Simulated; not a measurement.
## The 1T-HfS2 monolayer under a gate

Aim: charge, voltage and capacitance of the 1T-HfS2 monolayer in a field-effect set-up.

Program: an electronic-structure code. Level of theory: plane-wave DFT, PBE-D3(BJ), built-in PAW, in the first sound run; inputs show where later runs differ. Results are calculated unless marked as measured.

**1. Starting point**

The cell holds 3 atoms: 2 S and 1 Hf. Its edges and angles: a = 3.640 Å, b = 3.640 Å, c = 37.412 Å, α = 90.0°, β = 90.0°, γ = 120.0°. Vacuum lies along c.

**2. Relaxing the slab**

The starting cell is a guess, so the in-plane lattice and the atoms are relaxed first, with the slab cut off from its images along the normal.

Contents of input.yaml:

```yaml
crystal:
  lattice:
    - [3.64, 0.0, 0.0]
    - [-1.82, 3.1523324698, 0.0]
    - [0.0, 0.0, 37.4121591923]
  atoms:
    - { symbol: S, position: [0.6666666667, 0.3333333333, 0.4570706521] }
    - { symbol: Hf, position: [0.0, 0.0, 0.5] }
    - { symbol: S, position: [0.3333333333, 0.6666666667, 0.5429293479] }
  periodic: [true, true, false]
kpoints:
  mp_grid: { grid: [12, 12, 1] }
hamiltonian:
  xc: pbe
  dispersion: d3bj
scf:
  occupations: { method: fermi_dirac, width: 0.05 }
  convergence: { dr2_threshold: 1.0e-09 }
relax:
  f_tol: 0.004
  max_steps: 90
  cell: {}
output:
  write_potential: true
  write_density: true
  volumetric_format: npy
```

Launch:

```console
> dft run input.yaml --threads 4 --pin off --max-ram 8192MiB --backend cpu --events-out ev --progress --plain --runs-dir out
```

Numbers of over 12 decimals in the logs are rounded to 6 here.

Output:

```text
Warning: relax.cell: scf.convergence.dr2_threshold = 1e-9 eV is looser than the 1.71859545474e-10 eV advised for a relaxation that steers and ends on the stress (1e-10 eV for each atom of the cell: 3, times the square of relax.cell.stress_2d_tol = 0.05 N/m over 13.2 Å (the atoms' height at the walk's start and 5 Å past either face), 3.784e-2 GPa, over a crystal's default 0.05). What an SCF threshold leaves in a stress goes as its square root, and in the free energy as the threshold itself, and one threshold admits the most on a small cell: [figures from the program's tests cut] Set scf.convergence.dr2_threshold to 1.71859545474e-10 eV or tighter. [rest of the remark cut]
Engine: dft, aarch64-unknown-linux-gnu
Pseudopotentials: kind: paw
Pseudopotential: S, paw, valence charge 6, recommended cutoff 420 eV (normal), S.paw
Pseudopotential: Hf, paw, valence charge 26, recommended cutoff 420 eV (normal), Hf.paw
Functional definition: PBE
  parameter kappa = 0.804
  parameter beta = 0.066725
  exchange = pbe_x(kappa = kappa, mu = beta*pi^2/3)
  correlation = pbe_c(beta = beta)
Crystal: 3 atoms, lattice volume = 429.285 Å³
Basis set: ecut = 420 eV, 8285 PW (Γ), exchange–correlation on 50×50×512 points (8 copies of the dense FFT grid, shifted against one another)
Bands: 23, of which v1, the nominal top of the filled ones, is band 19 counted from 1 (18 counted from 0)
Symmetry: 12 space group operations
Space group: P-3m1 (ITA 164), of the structure as read, at distance tolerance 7.5e-5 Å
k-points: 19 of 144
Non-local potential: S, projectors of the file, l = 0: 2, l = 1: 2, l = 2: 2
Non-local potential: Hf, projectors of the file, l = 0: 3, l = 1: 2, l = 2: 2, l = 3: 3
PAW form: soft (Blöchl's): semilocal exchange-correlation on the pseudo side does not see the compensation charge
PAW one-centre angular grid: S, 110 points (default); XC on 64 Gauss nodes
PAW one-centre angular grid: Hf, 590 points (default); XC on 64 Gauss nodes
Initial density: superposition of atomic densities (neutral atoms: chi_scale 0, normalization atom), corrected by the library's trained network
Initial wavefunctions: pseudopotential atomic-orbital guess
Functional: x = pbe(κ = 0.804, μ = 0.219515), c = pbe(β = 0.066725)
SCF iter   1: F=—  HF=-17530.590210 eV  |F-HF|=—  |Δ(HF+E_count)|=         —  Δρ=6.09e-4  dr2=3.20e-3  ethr=1.77e-3  ⟨swp⟩=12.8  Hψ=3061  notcnv=0
preconditioner: auto → Resta (q_TF=auto, 1.821 Å⁻¹)  ε∞=1.7  [insulator: Δε(μ)=0.826 eV  Ē_g=11.504 eV  σ=0.050 eV  W_gap=1.00  n_scr=20 (ndim 8)  ℏωp=9.8 eV  f_vac=0.816  D(μ)=0.00/eV (n_scr^D=0)  ε∞_Penn≈1.7  vacuum switching on, ρ_ref=9.6e-3 e/Å³]
SCF iter   2: F=—  HF=-17530.592025 eV  |F-HF|=—  |Δ(HF+E_count)|=   1.81e-3  Δρ=4.07e-4  dr2=9.61e-4  ethr=8.43e-6  ⟨swp⟩=3.6  Hψ=1393  notcnv=0
SCF iter   3: F=—  HF=-17530.592331 eV  |F-HF|=—  |Δ(HF+E_count)|=   3.06e-4  Δρ=2.01e-4  dr2=3.98e-4  ethr=2.53e-6  ⟨swp⟩=3.5  Hψ=838  notcnv=0
SCF iter   4: F=—  HF=-17530.592561 eV  |F-HF|=—  |Δ(HF+E_count)|=   2.29e-4  Δρ=6.67e-5  dr2=1.58e-5  ethr=1.05e-6  ⟨swp⟩=2.9  Hψ=709  notcnv=0
SCF iter   5: F=—  HF=-17530.592757 eV  |F-HF|=—  |Δ(HF+E_count)|=   1.97e-4  Δρ=1.44e-5  dr2=8.39e-7  ethr=4.16e-8  ⟨swp⟩=3.5  Hψ=1025  notcnv=0
SCF iter   6: F=—  HF=-17530.592846 eV  |F-HF|=—  |Δ(HF+E_count)|=   8.85e-5  Δρ=3.81e-6  dr2=5.33e-8  ethr=2.21e-9  ⟨swp⟩=3.2  Hψ=924  notcnv=0
SCF iter   7: F=—  HF=-17530.592846 eV  |F-HF|=—  |Δ(HF+E_count)|=   1.24e-7  Δρ=8.89e-7  dr2=2.87e-9  ethr=1.40e-10  ⟨swp⟩=3.0  Hψ=1045  notcnv=0
SCF iter   8: F=—  HF=-17530.592846 eV  |F-HF|=—  |Δ(HF+E_count)|=   1.76e-8  Δρ=5.56e-7  dr2=1.07e-9  ethr=2.63e-12  ⟨swp⟩=12.1  Hψ=3868  notcnv=0
SCF iter   9: F=-17530.592846 eV  HF=-17530.592846 eV  |F-HF|=2.07e-10  |Δ(HF+E_count)|=   6.26e-9  Δρ=9.75e-8  dr2=3.34e-11  ethr=2.63e-12  ⟨swp⟩=9.7  Hψ=2913  notcnv=0
SCF 1 converged in 9 iterations: F = -17530.592846 eV  dr2 = 3.34e-11
  greatest PAW one-centre occupation: 0.999 electrons in one spin orbital (limit 2), on the Hf atom at site 1 (counted from 0), in its partial waves of l = 0
relax step   1: F+E_penalty+E_count = -17530.59284614 eV  Δ(F+E_penalty+E_count) = +0.000e0 eV  max|allowed force component| = 1.748e0 eV/Å  Δτ_max = 0.0000 Å  P = -3.972 N/m  Ω = 429.285 Å³  fix = [c, alpha, beta]  reactions: c +0.000 N/m  (9 SCF iters, accepted)
Crystal: 3 atoms, lattice volume = 426.269 Å³
Basis set: ecut = 420 eV, 8201 PW (Γ), exchange–correlation on 50×50×512 points (8 copies of the dense FFT grid, shifted against one another)
Initial density: handed on by an earlier stage of this run
Initial wavefunctions: those handed on with the density
iter 1 solved again at ethr=7.19e-4 eV; its pass at ethr=3.10e-3 eV (dr2=2.73e-1 eV) is discarded
SCF iter   1: F=—  HF=-17530.940028 eV  |F-HF|=—  |Δ(HF+E_count)|=         —  Δρ=4.58e-3  dr2=3.33e-1  ethr=7.19e-4  ⟨swp⟩=2.0  Hψ=3779  notcnv=0
eigensolver tolerance schedule calibrated: the retry pair's looser diagonalisation under-reported the residual by θ = 0.18 (0.29/decade); ethr = c·dr2/N_el runs at the constant in force after the calibration composes with the one it found (an armed cap, an earlier calibration), c = 1.2e-2
preconditioner: auto → Resta (q_TF=auto, 1.824 Å⁻¹)  ε∞=1.7  [insulator: Δε(μ)=1.233 eV  Ē_g=11.744 eV  σ=0.050 eV  W_gap=1.00  n_scr=20 (ndim 8)  ℏωp=9.9 eV  f_vac=0.827  D(μ)=0.00/eV (n_scr^D=0)  ε∞_Penn≈1.7  vacuum switching on, ρ_ref=1.0e-2 e/Å³]
SCF iter   2: F=—  HF=-17530.883734 eV  |F-HF|=—  |Δ(HF+E_count)|=   5.63e-2  Δρ=2.63e-3  dr2=8.11e-2  ethr=1.08e-4  ⟨swp⟩=5.3  Hψ=1437  notcnv=0
SCF iter   3: F=—  HF=-17530.865195 eV  |F-HF|=—  |Δ(HF+E_count)|=   1.85e-2  Δρ=9.43e-4  dr2=3.85e-3  ethr=2.62e-5  ⟨swp⟩=3.6  Hψ=1171  notcnv=0
SCF iter   4: F=—  HF=-17530.864427 eV  |F-HF|=—  |Δ(HF+E_count)|=   7.68e-4  Δρ=2.93e-4  dr2=2.99e-4  ethr=1.25e-6  ⟨swp⟩=3.8  Hψ=1150  notcnv=0
SCF iter   5: F=—  HF=-17530.864364 eV  |F-HF|=—  |Δ(HF+E_count)|=   6.26e-5  Δρ=9.56e-5  dr2=2.87e-5  ethr=9.66e-8  ⟨swp⟩=3.4  Hψ=1052  notcnv=0
SCF iter   6: F=—  HF=-17530.864443 eV  |F-HF|=—  |Δ(HF+E_count)|=   7.86e-5  Δρ=2.31e-5  dr2=1.80e-6  ethr=9.28e-9  ⟨swp⟩=3.2  Hψ=1073  notcnv=0
SCF iter   7: F=—  HF=-17530.864443 eV  |F-HF|=—  |Δ(HF+E_count)|=   7.77e-7  Δρ=3.05e-6  dr2=2.87e-8  ethr=5.82e-10  ⟨swp⟩=3.2  Hψ=963  notcnv=0
SCF iter   8: F=—  HF=-17530.864443 eV  |F-HF|=—  |Δ(HF+E_count)|=   4.06e-8  Δρ=7.78e-7  dr2=2.44e-9  ethr=9.28e-12  ⟨swp⟩=3.7  Hψ=1247  notcnv=0
SCF iter   9: F=-17530.864443 eV  HF=-17530.864443 eV  |F-HF|=1.31e-10  |Δ(HF+E_count)|=   1.05e-9  Δρ=8.76e-8  dr2=2.26e-11  ethr=1.00e-12  ⟨swp⟩=11.6  Hψ=3621  notcnv=0
SCF 2 converged in 9 iterations: F = -17530.864443 eV  dr2 = 2.26e-11
relax step   2: F+E_penalty+E_count = -17530.86444347 eV  Δ(F+E_penalty+E_count) = -2.716e-1 eV  max|allowed force component| = 4.929e-1 eV/Å  Δτ_max = 0.1950 Å  P = +0.926 N/m  Ω = 426.269 Å³  energy of the carried Pulay correction = +5.897e-5 eV  fix = [c, alpha, beta]  reactions: c +0.000 N/m  (9 SCF iters, accepted)
Crystal: 3 atoms, lattice volume = 426.021 Å³
Basis set: ecut = 420 eV, 8189 PW (Γ), exchange–correlation on 50×50×512 points (8 copies of the dense FFT grid, shifted against one another)
iter 1 solved again at ethr=4.51e-5 eV; its pass at ethr=3.10e-3 eV (dr2=1.71e-2 eV) is discarded
SCF iter   1: F=—  HF=-17530.887859 eV  |F-HF|=—  |Δ(HF+E_count)|=         —  Δρ=1.05e-3  dr2=1.74e-2  ethr=4.51e-5  ⟨swp⟩=2.6  Hψ=3078  notcnv=0
preconditioner: auto → Resta (q_TF=auto, 1.824 Å⁻¹)  ε∞=1.7  [insulator: Δε(μ)=1.263 eV  Ē_g=11.694 eV  σ=0.050 eV  W_gap=1.00  n_scr=20 (ndim 8)  ℏωp=9.9 eV  f_vac=0.822  D(μ)=0.00/eV (n_scr^D=0)  ε∞_Penn≈1.7  vacuum switching on, ρ_ref=9.9e-3 e/Å³]
SCF iter   2: F=—  HF=-17530.885139 eV  |F-HF|=—  |Δ(HF+E_count)|=   2.72e-3  Δρ=6.39e-4  dr2=5.27e-3  ethr=4.51e-5  ⟨swp⟩=3.0  Hψ=788  notcnv=0
SCF iter   3: F=—  HF=-17530.883985 eV  |F-HF|=—  |Δ(HF+E_count)|=   1.15e-3  Δρ=2.27e-4  dr2=2.41e-4  ethr=1.39e-5  ⟨swp⟩=3.1  Hψ=838  notcnv=0
SCF iter   4: F=—  HF=-17530.883937 eV  |F-HF|=—  |Δ(HF+E_count)|=   4.78e-5  Δρ=7.23e-5  dr2=2.06e-5  ethr=6.33e-7  ⟨swp⟩=3.3  Hψ=996  notcnv=0
SCF iter   5: F=—  HF=-17530.884034 eV  |F-HF|=—  |Δ(HF+E_count)|=   9.65e-5  Δρ=2.67e-5  dr2=2.06e-6  ethr=5.42e-8  ⟨swp⟩=2.9  Hψ=997  notcnv=0
SCF iter   6: F=—  HF=-17530.884130 eV  |F-HF|=—  |Δ(HF+E_count)|=   9.58e-5  Δρ=4.85e-6  dr2=8.27e-8  ethr=5.42e-9  ⟨swp⟩=3.4  Hψ=1073  notcnv=0
SCF iter   7: F=—  HF=-17530.884130 eV  |F-HF|=—  |Δ(HF+E_count)|=   2.41e-8  Δρ=1.05e-6  dr2=4.48e-9  ethr=2.18e-10  ⟨swp⟩=2.9  Hψ=936  notcnv=0
SCF iter   8: F=-17530.884130 eV  HF=-17530.884130 eV  |F-HF|=5.68e-10  |Δ(HF+E_count)|=   3.90e-9  Δρ=3.33e-7  dr2=5.34e-10  ethr=2.63e-12  ⟨swp⟩=12.7  Hψ=3931  notcnv=0
SCF 3 converged in 8 iterations: F = -17530.884130 eV  dr2 = 5.34e-10
relax step   3: F+E_penalty+E_count = -17530.88412969 eV  Δ(F+E_penalty+E_count) = -1.969e-2 eV  max|allowed force component| = 4.315e-2 eV/Å  Δτ_max = 0.0444 Å  P = -0.324 N/m  Ω = 426.021 Å³  energy of the carried Pulay correction = +6.384e-5 eV  fix = [c, alpha, beta]  reactions: c -0.000 N/m  (8 SCF iters, accepted)
[...]
relax step   4: F+E_penalty+E_count = -17530.88464467 eV  Δ(F+E_penalty+E_count) = -5.150e-4 eV  max|allowed force component| = 2.375e-3 eV/Å  Δτ_max = 0.0008 Å  P = -0.080 N/m  Ω = 424.687 Å³  energy of the carried Pulay correction = +9.006e-5 eV  fix = [c, alpha, beta]  reactions: c -0.000 N/m  (7 SCF iters, accepted)
[...]
relax step   5: F+E_penalty+E_count = -17530.88469779 eV  Δ(F+E_penalty+E_count) = -5.312e-5 eV  max|allowed force component| = 9.828e-4 eV/Å  Δτ_max = 0.0009 Å  P = -0.000 N/m  Ω = 424.058 Å³  energy of the carried Pulay correction = +1.024e-4 eV  fix = [c, alpha, beta]  reactions: c -0.000 N/m  (6 SCF iters, accepted)
Initial wavefunctions: pseudopotential atomic-orbital guess (no wavefunctions were taken with the density)
iter 1 solved again at ethr=5.11e-8 eV; its pass at ethr=3.10e-3 eV (dr2=1.94e-5 eV) is discarded
SCF iter   1: F=—  HF=-17530.884399 eV  |F-HF|=—  |Δ(HF+E_count)|=         —  Δρ=4.38e-6  dr2=1.39e-8  ethr=5.11e-8  ⟨swp⟩=6.7  Hψ=5639  notcnv=0
SCF iter   2: F=—  HF=-17530.884587 eV  |F-HF|=—  |Δ(HF+E_count)|=   1.88e-4  Δρ=2.85e-6  dr2=1.43e-8  ethr=3.66e-11  ⟨swp⟩=5.1  Hψ=1588  notcnv=0
SCF iter   3: F=—  HF=-17530.884587 eV  |F-HF|=—  |Δ(HF+E_count)|=   1.70e-9  Δρ=1.43e-6  dr2=2.18e-9  ethr=3.66e-11  ⟨swp⟩=2.3  Hψ=801  notcnv=0
SCF iter   4: F=—  HF=-17530.884587 eV  |F-HF|=—  |Δ(HF+E_count)|=   3.41e-9  Δρ=5.46e-7  dr2=1.70e-9  ethr=2.63e-12  ⟨swp⟩=18.2  Hψ=4262  notcnv=0
SCF iter   5: F=-17530.884587 eV  HF=-17530.884587 eV  |F-HF|=7.28e-11  |Δ(HF+E_count)|=  1.46e-11  Δρ=1.70e-7  dr2=2.56e-11  ethr=2.63e-12  ⟨swp⟩=7.7  Hψ=3026  notcnv=0
SCF 6 converged in 5 iterations: F = -17530.884587 eV  dr2 = 2.56e-11
relax step   6: F+E_penalty+E_count = -17530.88458685 eV  Δ(F+E_penalty+E_count) = +1.109e-4 eV  max|allowed force component| = 1.039e-3 eV/Å  Δτ_max = 0.0000 Å  P = +0.001 N/m  Ω = 424.058 Å³  fix = [c, alpha, beta]  reactions: c +0.000 N/m  stress off target by 1.24e-3 N/m on what of the cell is left free  SCF on the basis re-selected at this cell (its energy is not comparable with the rows above)  (5 SCF iters)
basis re-selected at this cell: Δ(F+E_penalty+E_count) = +1.109e-4 eV, ΔP = +0.001 N/m vs the last step (what re-selecting the basis moved, of the pressure what is left beyond the Pulay correction that the steps carried, after the strain that the cell walked since its last selection, with what the two solves' SCF thresholds leave and, on support functions, any second-order correction that the steps lacked; it is no m [...]
WARN: The output density's exchange-correlation potential varies sharply where the density is thin. Do not read a vacuum level from v_tot or v_xc, or from such a field of the output density. On a cell that repeats whose density bears no net charge and no dipole along the vacuum's axis use v_es (v_loc + v_h of the components); under efield.dipole_correction with no amplitude use v_es + v_field, which holds any externa [...]
SCF converged after 5 iterations
Free energy (F): -17530.884587 eV
Harris-Foulkes:  -17530.884587 eV  (|F-HF|=7.28e-11)
Internal energy: -17530.884586 eV  (E = F + TS)
E sigma→0 (E₀):  -17530.884587 eV
Entropy (-TS):   -0.000000 eV (-0.000 meV/atom)
Fermi energy:    -5.755710 eV
--- Per-component energies (eV) ---
  E_band       = -789.522914
  E_kinetic    = 634.100708
  E_local      = -101475.982357  (includes V_loc(G=0)·N_el)
  E_nonlocal   = -1186.862201
  E_hartree    = 50132.313322
  E_xc         = -493.947961
  E_vxc        = -440.554853  (∫ρ·V_xc dr)
  E_paw        = -8127.416212  (= ΣΔE_a)
  E_vpaw       = 1415.148945  (= ΣTr[D̂ρ^β])
  E_aug_tail   = 0.000002  (compensation charges beyond the density's cutoff)
  E_ewald      = 42987.595405
  E_disp       = -0.685292  (pairwise vdW)
  E_smearing   = -0.000000  (= −TS)
  E_closure    = 0.000000  (closes the sum)
  Σ components = -17530.884587   (vs F -17530.884587, Δ=0.00e0)
--- Forces (eV/Å), atoms counted from 1 ---
  atom   1  S      0.00000000     0.00000000    -0.00103939
  atom   2  Hf    -0.00000000     0.00000000     0.00000000
  atom   3  S      0.00000000    -0.00000000     0.00103939
  max |Σ_I F_I| component: 2.17e-19 eV/Å
--- 2D stress c σ (N/m, compression-positive) ---
        0.001241       0.000000       0.000000
        0.000000       0.001241      -0.000000
        0.000000      -0.000000       0.000000
  P = ½ c Tr σ = 0.0012 N/m
--- Band table (eV; the first three rows and the last of 19) ---
  k-point 0: bands = [... 15 lower, -8.9555, -7.2646, -6.3363, -6.3363, -4.2792, -4.2792, -3.5751, -1.0284]
  k-point 1: bands = [... 15 lower, -8.9131, -7.0920, -6.8523, -6.5393, -4.2556, -4.0247, -3.4172, -1.1009]
  k-point 2: bands = [... 15 lower, -8.8102, -7.8613, -6.9239, -6.8613, -4.4230, -3.5027, -3.0509, -1.4551]
  k-point 18: bands = [... 15 lower, -9.8013, -8.2388, -8.2388, -8.1573, -3.5145, -2.7231, -2.7231, -0.3979]
  the weakly bound empty levels are not read free of the cell's end (no_gap_told)
--- Relaxed structure (5 steps of the walk, 5 accepted, 1 SCFs on fresh bases) ---
  F+E_penalty+E_count = -17530.88458685 eV   max|allowed force component| = 1.039e-3 eV/Å   (the final SCF, on the basis selected at the relaxed cell)
  cell:  # Å, volume = 424.0585 Å³
    - [3.617772, 0.0, 0]
    - [-1.808886, 3.133082, 0]
    - [0, 0, 37.4121591923]
  atoms:
    - { symbol: S, position: [0.666667, 0.333333, 0.461094] }
    - { symbol: Hf, position: [0, 0, 0.5] }
    - { symbol: S, position: [0.333333, 0.666667, 0.538906] }
```

It took 21 s on 4 threads of Arm Neoverse V1, shared host; peak memory 0.79 GiB.

Step by step:

```tsv
step	energy less that of the first step (eV)	largest force component (eV/Å)	volume (Å³)
1	0.0000	1.7485	429.29
2	-0.2716	0.4929	426.27
3	-0.2913	0.0432	426.02
4	-0.2918	0.0024	424.69
5	-0.2919	0.0010	424.06
6*	-0.2917	0.0010	424.06
```

Relaxation steps marked * repeat the geometry before them on a plane-wave basis chosen anew for their cell, so energy and pressure can jump there.

Forces are held to the 12 operations that the run works with; a distortion that breaks them can't arise in this run.

```tsv
cell as run	before	after	change
a (Å)	3.640	3.618	-0.6 %
b (Å)	3.640	3.618	-0.6 %
```

The atoms that moved most (Å, along periodic axes as changes of fractional coordinates times the final cell, across vacuum about the mean position):

```tsv
atom	dx	dy	dz	length
S3	0.000	0.000	-0.151	0.151
S1	0.000	0.000	0.151	0.151
```

The relaxed structure:

```xyz
3
Lattice="3.6178 0.0000 0.0000 -1.8089 3.1331 0.0000 0.0000 0.0000 37.4122" Properties=species:S:1:pos:R:3
S     1.8089    1.0444   17.2505
Hf    0.0000    0.0000   18.7061
S     0.0000    2.0887   20.1616
```

The lattice constant a goes from 3.640 to 3.618 Å.

(Continued in part 2 of 3.)

[Logs are printed without paths, hosts, clocks, repeated set-up lines and the standing remarks that a program may print on its own settings, such as how far it seeks lower states.]

[Hosts, paths, dates, database ids (printed as entryN), source tags and the programs' standing remarks are cut or masked in the printed files.]

[Maps of the electrostatic potential energy from the program leave out the sawtooth potential of an applied field or a dipole correction, so their vacuum need not be flat; planar profiles and work functions include it.]
